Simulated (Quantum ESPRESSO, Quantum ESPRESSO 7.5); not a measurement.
# RhAl(110), 4 layers against a metal electrode: a series in the charge of the slab

What law, if any, do the results for RhAl(110), 4 layers against a metal electrode follow against the charge of the slab?

Program: Quantum ESPRESSO 7.5. Level of theory: plane-wave DFT, PBE, GBRV ultrasoft pseudopotentials. Results are calculated unless marked as measured.

The structure was built from a prototype and need not be the compound's stable phase.

## (1) The starting structure

The structure is cubic, space group Pm-3m (No. 221). Conventional cell: a = 3.000 Å, b = 3.000 Å, c = 3.000 Å, α = 90.00°, β = 90.00°, γ = 90.00°. Nearest to Rh lie 8 Al at 2.60 Å. Nearest to Al lie 8 Rh at 2.60 Å. Farther neighbours are not listed.

Set-up: The slab is relaxed neutral, then held. ESM with bc3: vacuum below and a metal electrode about 6 Å above the top atoms. Cold smearing of 0.02 Ry. Charges are set per cell from the starting area. The slabs take the lattice constants of the bulk relaxed by the same program.

Members 2, 3, 4.5, 6, 7 and 8 took the same steps and show in the table alone.

## (2) Variable-cell relaxation of the reference

The bulk crystal is relaxed in cell and atoms; the members are built on its lattice constants.

ref.vc.in

```
&control
  prefix = 'ref.vc'
  outdir = './out'
  pseudo_dir = './pseudo'
  nstep = 40
  forc_conv_thr = 0.0003
  calculation = 'vc-relax'
/
&system
  ibrav = 0
  nat = 4
  ntyp = 2
  ecutwfc = 50
  ecutrho = 250
  occupations = 'smearing'
  smearing = 'mv'
  degauss = 0.02
/
&electrons
  conv_thr = 1e-09
  mixing_beta = 0.4
  electron_maxstep = 120
/
&ions
/
&cell
  press_conv_thr = 0.3
/
ATOMIC_SPECIES
  Rh  102.9055  rh_pbe_v1.4.uspp.F.UPF
  Al  26.9815  al_pbe_v1.uspp.F.UPF
CELL_PARAMETERS angstrom
  3.00000000000000 0.00000000000000 0.00000000000000
  0.00000000000000 4.24264068711929 0.00000000000000
  0.00000000000000 0.00000000000000 4.24264068711929
ATOMIC_POSITIONS crystal
  Rh  0.000000000000 0.000000000000 0.000000000000
  Al  0.500000000000 0.500000000000 0.000000000000
  Rh  0.000000000000 0.500000000000 0.500000000000
  Al  0.500000000000 0.000000000000 0.500000000000
K_POINTS automatic
  14 10 10 0 0 0
```

Launch:

```console
$ OMP_NUM_THREADS=1 mpirun -n 4 pw.x -nk 4 -in ref.vc.in > ref.vc.out
```

Log:

```text
Program PWSCF v.7.5 starts
[citation notice left out]

     Parallel version (MPI & OpenMP), running on       4 processor cores
     Number of MPI processes:                 4
     Threads/MPI process:                     1

     MPI processes distributed on     1 nodes
[...]
Current dimensions of program PWSCF are:
     Max number of different atomic species (ntypx) = 10
     Max number of k-points (npk) =  40000
     Max angular momentum in pseudopotentials (lmaxx) =  4
     Found identity + (  0.0000  0.5000  0.5000) symmetry
     This is a supercell, fractional translations are disabled
     Message from routine setup:
     using ibrav=0 with symmetry is DISCOURAGED, use correct ibrav instead

     K-points division:     npool     =       4
     Subspace diagonalization in iterative solution of the eigenvalue problem:
     a serial algorithm will be used

     G-vector sticks info
     --------------------
     sticks:   dense  smooth     PW     G-vecs:    dense   smooth      PW
     Sum         901     725    227                24365    17433    2995

     Using Slab Decomposition

     bravais-lattice index     =            0
     lattice parameter (alat)  =       5.6692  a.u.
     unit-cell volume          =     364.4101 (a.u.)^3
     number of atoms/cell      =            4
     number of atomic types    =            2
     number of electrons       =        36.00
     number of Kohn-Sham states=           22
     kinetic-energy cutoff     =      50.0000  Ry
     charge density cutoff     =     250.0000  Ry
     scf convergence threshold =      1.0E-09
     mixing beta               =       0.4000
     number of iterations used =            8  plain     mixing
     energy convergence thresh.=      1.0E-04
     force convergence thresh. =      3.0E-04
     press convergence thresh. =      3.0E-01
     Exchange-correlation= SLA  PW   PBE  PBE
                           (   1   4   3   4   0   0   0)
     nstep                     =           40

     celldm(1)=   5.669178  celldm(2)=   0.000000  celldm(3)=   0.000000
     celldm(4)=   0.000000  celldm(5)=   0.000000  celldm(6)=   0.000000

     crystal axes: (cart. coord. in units of alat)
               a(1) = (   1.000000   0.000000   0.000000 )
               a(2) = (   0.000000   1.414214   0.000000 )
               a(3) = (   0.000000   0.000000   1.414214 )

     reciprocal axes: (cart. coord. in units 2 pi/alat)
               b(1) = (  1.000000  0.000000  0.000000 )
               b(2) = (  0.000000  0.707107  0.000000 )
               b(3) = (  0.000000  0.000000  0.707107 )

     PseudoPot. # 1 for Rh read from file:
     ./pseudo/rh_pbe_v1.4.uspp.F.UPF
     Pseudo is Ultrasoft + core correction, Zval = 15.0
     Generated by new atomic code, or converted to UPF format
     Using radial grid of  969 points,  7 beta functions with:
                l(1) =   0
                l(2) =   0
                l(3) =   1
                l(4) =   1
                l(5) =   2
                l(6) =   2
                l(7) =   2
     Q(r) pseudized with  8 coefficients,  rinner =    1.200   1.200   1.200
                                                       1.200   1.200

     PseudoPot. # 2 for Al read from file:
     ./pseudo/al_pbe_v1.uspp.F.UPF
     Pseudo is Ultrasoft + core correction, Zval =  3.0
     Generated by new atomic code, or converted to UPF format
     Using radial grid of  893 points,  3 beta functions with:
                l(1) =   0
                l(2) =   1
                l(3) =   2
     Q(r) pseudized with  8 coefficients,  rinner =    0.900   0.900   0.900
                                                       0.900   0.900

     atomic species   valence    mass     pseudopotential
     Rh               15.00   102.90550     Rh( 1.00)
     Al                3.00    26.98150     Al( 1.00)

     16 Sym. Ops., with inversion, found

   Cartesian axes

     site n.     atom                  positions (alat units)
         1        Rh     tau(   1) = (   0.0000000   0.0000000   0.0000000  )
         2        Al     tau(   2) = (   0.5000000   0.7071068   0.0000000  )
         3        Rh     tau(   3) = (   0.0000000   0.7071068   0.7071068  )
         4        Al     tau(   4) = (   0.5000000   0.0000000   0.7071068  )

     number of k points=   168  Marzari-Vanderbilt smearing, width (Ry)=  0.0200

     Number of k-points >= 100: set verbosity='high' to print them.

     Dense  grid:    24365 G-vectors     FFT dimensions: (  30,  45,  45)

     Smooth grid:    17433 G-vectors     FFT dimensions: (  25,  40,  40)

     Estimated max dynamical RAM per process >      83.88 MB

     Estimated total dynamical RAM >     317.67 MB

     Initial potential from superposition of free atoms

     starting charge      34.9949, renormalised to      36.0000

     negative rho (up, down):  1.135E-01 0.000E+00
     Starting wfcs are   32 randomized atomic wfcs

     total cpu time spent up to now is        2.1 secs

     per-process dynamical memory:    61.4 Mb

     Self-consistent Calculation

     iteration #  1     ecut=    50.00 Ry     beta= 0.40
     Davidson diagonalization with overlap
     ethr =  1.00E-02,  avg # of iterations =  2.3

     negative rho (up, down):  1.172E-01 0.000E+00

     total cpu time spent up to now is        4.4 secs

     total energy              =    -355.55951099 Ry
     estimated scf accuracy    <       1.76791827 Ry

     iteration #  2     ecut=    50.00 Ry     beta= 0.40
[...]
negative rho (up, down):  1.158E-01 0.000E+00

[...]
total energy              =    -356.04129178 Ry
     estimated scf accuracy    <       0.61825710 Ry

     iteration #  3     ecut=    50.00 Ry     beta= 0.40
[...]
negative rho (up, down):  1.154E-01 0.000E+00

[...]
total energy              =    -356.13171611 Ry
     estimated scf accuracy    <       0.01184157 Ry

     iteration #  4     ecut=    50.00 Ry     beta= 0.40
[...]
negative rho (up, down):  1.156E-01 0.000E+00

[...]
total energy              =    -356.13469040 Ry
     estimated scf accuracy    <       0.00862185 Ry

     iteration #  5     ecut=    50.00 Ry     beta= 0.40
[...]
negative rho (up, down):  1.158E-01 0.000E+00

[...]
total energy              =    -356.13465193 Ry
     estimated scf accuracy    <       0.00158523 Ry

     iteration #  6     ecut=    50.00 Ry     beta= 0.40
[...]
Energy error            =      1.2E-05 Ry
     Gradient error          =      0.0E+00 Ry/Bohr
     Cell gradient error     =      2.2E-01 kbar

     bfgs converged in   2 scf cycles and   1 bfgs steps
     (criteria: energy <  1.0E-04 Ry, force <  3.0E-04 Ry/Bohr, cell <  3.0E-01 kbar)

     End of BFGS Geometry Optimization

     Final enthalpy           =    -356.1347802854 Ry

     File ./out/ref.vc.bfgs deleted, as requested
Begin final coordinates
     new unit-cell volume =    365.23171 a.u.^3 (    54.12176 Ang^3 )
     density =      7.97027 g/cm^3

CELL_PARAMETERS (angstrom)
   3.002262419   0.000000000   0.000000000
   0.000000000   4.245820359   0.000000000
   0.000000000   0.000000000   4.245820359

ATOMIC_POSITIONS (crystal)
Rh               0.0000000000        0.0000000000        0.0000000000
Al               0.5000000000        0.5000000000        0.0000000000
Rh               0.0000000000        0.5000000000        0.5000000000
Al               0.5000000000        0.0000000000        0.5000000000
End final coordinates

[...]
Final scf calculation at the relaxed structure.
     The G-vectors are recalculated for the final unit cell
     Results may differ from those at the preceding step.

     G-vector sticks info
     --------------------
     sticks:   dense  smooth     PW     G-vecs:    dense   smooth      PW
     Sum         901     729    227                24365    17457    2995

     Using Slab Decomposition

     bravais-lattice index     =            0
     lattice parameter (alat)  =       5.6692  a.u.
     unit-cell volume          =     365.2317 (a.u.)^3
     number of atoms/cell      =            4
     number of atomic types    =            2
     number of electrons       =        36.00
     number of Kohn-Sham states=           22
     kinetic-energy cutoff     =      50.0000  Ry
     charge density cutoff     =     250.0000  Ry
     scf convergence threshold =      1.0E-09
     mixing beta               =       0.4000
     number of iterations used =            8  plain     mixing
     press convergence thresh. =      3.0E-01
     Exchange-correlation= SLA  PW   PBE  PBE
                           (   1   4   3   4   0   0   0)

     celldm(1)=   5.669178  celldm(2)=   0.000000  celldm(3)=   0.000000
     celldm(4)=   0.000000  celldm(5)=   0.000000  celldm(6)=   0.000000

     crystal axes: (cart. coord. in units of alat)
               a(1) = (   1.000754   0.000000   0.000000 )
               a(2) = (   0.000000   1.415273   0.000000 )
               a(3) = (   0.000000   0.000000   1.415273 )

     reciprocal axes: (cart. coord. in units 2 pi/alat)
               b(1) = (  0.999246  0.000000  0.000000 )
               b(2) = (  0.000000  0.706577  0.000000 )
               b(3) = (  0.000000  0.000000  0.706577 )

     PseudoPot. # 1 for Rh read from file:
     ./pseudo/rh_pbe_v1.4.uspp.F.UPF
     Pseudo is Ultrasoft + core correction, Zval = 15.0
     Generated by new atomic code, or converted to UPF format
     Using radial grid of  969 points,  7 beta functions with:
                l(1) =   0
                l(2) =   0
                l(3) =   1
                l(4) =   1
                l(5) =   2
                l(6) =   2
                l(7) =   2
     Q(r) pseudized with  8 coefficients,  rinner =    1.200   1.200   1.200
                                                       1.200   1.200

     PseudoPot. # 2 for Al read from file:
     ./pseudo/al_pbe_v1.uspp.F.UPF
     Pseudo is Ultrasoft + core correction, Zval =  3.0
     Generated by new atomic code, or converted to UPF format
     Using radial grid of  893 points,  3 beta functions with:
                l(1) =   0
                l(2) =   1
                l(3) =   2
     Q(r) pseudized with  8 coefficients,  rinner =    0.900   0.900   0.900
                                                       0.900   0.900

     atomic species   valence    mass     pseudopotential
     Rh               15.00   102.90550     Rh( 1.00)
     Al                3.00    26.98150     Al( 1.00)

     16 Sym. Ops., with inversion, found

   Cartesian axes

     site n.     atom                  positions (alat units)
         1        Rh     tau(   1) = (   0.0000000   0.0000000   0.0000000  )
         2        Al     tau(   2) = (   0.5003771   0.7076367   0.0000000  )
         3        Rh     tau(   3) = (   0.0000000   0.7076367   0.7076367  )
         4        Al     tau(   4) = (   0.5003771   0.0000000   0.7076367  )

     number of k points=   168  Marzari-Vanderbilt smearing, width (Ry)=  0.0200

     Number of k-points >= 100: set verbosity='high' to print them.

     Dense  grid:    24365 G-vectors     FFT dimensions: (  30,  45,  45)

     Smooth grid:    17457 G-vectors     FFT dimensions: (  25,  40,  40)

     Estimated max dynamical RAM per process >      84.33 MB

     Estimated total dynamical RAM >     319.47 MB

     Initial potential from superposition of free atoms

     starting charge      34.9949, renormalised to      36.0000

     negative rho (up, down):  1.136E-01 0.000E+00
     Starting wfcs are   32 randomized atomic wfcs

     total cpu time spent up to now is       47.4 secs

     per-process dynamical memory:    61.2 Mb

     Self-consistent Calculation

     iteration #  1     ecut=    50.00 Ry     beta= 0.40
     Davidson diagonalization with overlap
     c_bands:  1 eigenvalues not converged
     c_bands:  1 eigenvalues not converged
     c_bands:  1 eigenvalues not converged
     c_bands:  1 eigenvalues not converged
     ethr =  1.00E-06,  avg # of iterations = 13.3

     negative rho (up, down):  1.176E-01 0.000E+00

     total cpu time spent up to now is       53.6 secs

     total energy              =    -355.43567494 Ry
     estimated scf accuracy    <       2.00765603 Ry

[...]
iteration # 12     ecut=    50.00 Ry     beta= 0.40
[...]
negative rho (up, down):  1.159E-01 0.000E+00

[...]
End of self-consistent calculation

     Number of k-points >= 100: set verbosity='high' to print the bands.

     the Fermi energy is    16.0572 ev

!    total energy              =    -356.13478228 Ry
     estimated scf accuracy    <          3.6E-10 Ry
     smearing contrib. (-TS)   =      -0.00055878 Ry
     internal energy E=F+TS    =    -356.13422350 Ry

     The total energy is F=E-TS. E is the sum of the following terms:
     one-electron contribution =    -107.52814096 Ry
     hartree contribution      =      79.76810807 Ry
     xc contribution           =     -68.88352413 Ry
     ewald contribution        =    -259.49066648 Ry

     convergence has been achieved in  12 iterations

     negative rho (up, down):  1.159E-01 0.000E+00

     Forces acting on atoms (cartesian axes, Ry/au):

     atom    1 type  1   force =     0.00000000    0.00000000    0.00000000
     atom    2 type  2   force =     0.00000000    0.00000000    0.00000000
     atom    3 type  1   force =     0.00000000    0.00000000    0.00000000
     atom    4 type  2   force =     0.00000000    0.00000000    0.00000000

     Total force =     0.000000     Total SCF correction =     0.000000

     Computing stress (Cartesian axis) and pressure

     negative rho (up, down):  1.159E-01 0.000E+00
          total   stress  (Ry/bohr**3)                   (kbar)     P=       -0.05
  -0.00000027   0.00000000   0.00000000           -0.04        0.00        0.00
   0.00000000  -0.00000037   0.00000000            0.00       -0.05        0.00
   0.00000000   0.00000000  -0.00000037            0.00        0.00       -0.05

[...]
=------------------------------------------------------------------------------=
   JOB DONE.
=------------------------------------------------------------------------------=
```

Elapsed: 77 s, on 4 MPI ranks of Intel Xeon Platinum 8375C at 2.90GHz (Ice Lake), shared host; peak memory 0.52 GiB; 5.1 min of CPU time.

Little changed from the start: no atom moved by 0.005 Å and no cell edge by 0.1 %.

 The last row is no step: it is a fresh SCF in the final cell with a new plane-wave basis, -0 meV from the row before.

Read from the output:

* free energy: -4845.4606 eV
* Fermi energy: 16.06 eV

(Continued in part 2 of 4.)

[Logs are printed without paths, hosts, clocks, repeated set-up lines and the standing remarks that a program may print on its own settings, such as how far it seeks lower states.]

[Hosts, paths, dates, database ids (printed as entryN), source tags and the programs' standing remarks are cut or masked in the printed files.]

[Maps of the electrostatic potential energy from the unnamed code leave out the sawtooth potential of an applied field or a dipole correction, so their vacuum need not be flat; planar profiles and work functions include it.]
